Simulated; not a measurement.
Records of electronic-structure calculations.

```
W(100) slab, 5 layers: relaxing the cell for a phonon run
1.0
     3.07999    0.00000    0.00000
     0.00000    3.07999    0.00000
     0.00000    0.00000   36.45999
W
5
Direct
  0.00000 0.00000 0.17992
  0.50000 0.50000 0.22061
  0.00000 0.00000 0.26509
  0.50000 0.50000 0.30956
  0.00000 0.00000 0.35025
# method: DFT PBEsol, scalar-relativistic, plane waves, PAW; PAW set soft_1
# program: unnamed code
# settings of one run: cutoff 420 eV, 12×12×1 k-mesh, Methfessel-Paxton occupations, smearing width 0.2 eV, PAW set soft 1
# cost: 4 runs, 76 s in all on 8 threads of Arm Neoverse V1, shared host (the runs of this entry)
# notes: Values taken over the cell’s volume include its vacuum. The program’s warnings: xc potential rough in thin density. Spin-orbit coupling is left out, which can matter for the heavy elements here. The PAW files were made for PBE and serve the other functionals too. The starting cell was built on a prototype and not taken from a measurement.
# space group after relaxation (within 0.01 Å): P4/mmm
# lattice constant a: 3.080 Å
# lattice constant b: 3.080 Å
# area per atom: 1.90 Å²
```

[Logs are printed without paths, hosts, clocks, repeated set-up lines and the standing remarks that a program may print on its own settings, such as how far it seeks lower states.]

[Hosts, paths, dates, database ids (printed as entryN), source tags and the programs' standing remarks are cut or masked in the printed files.]
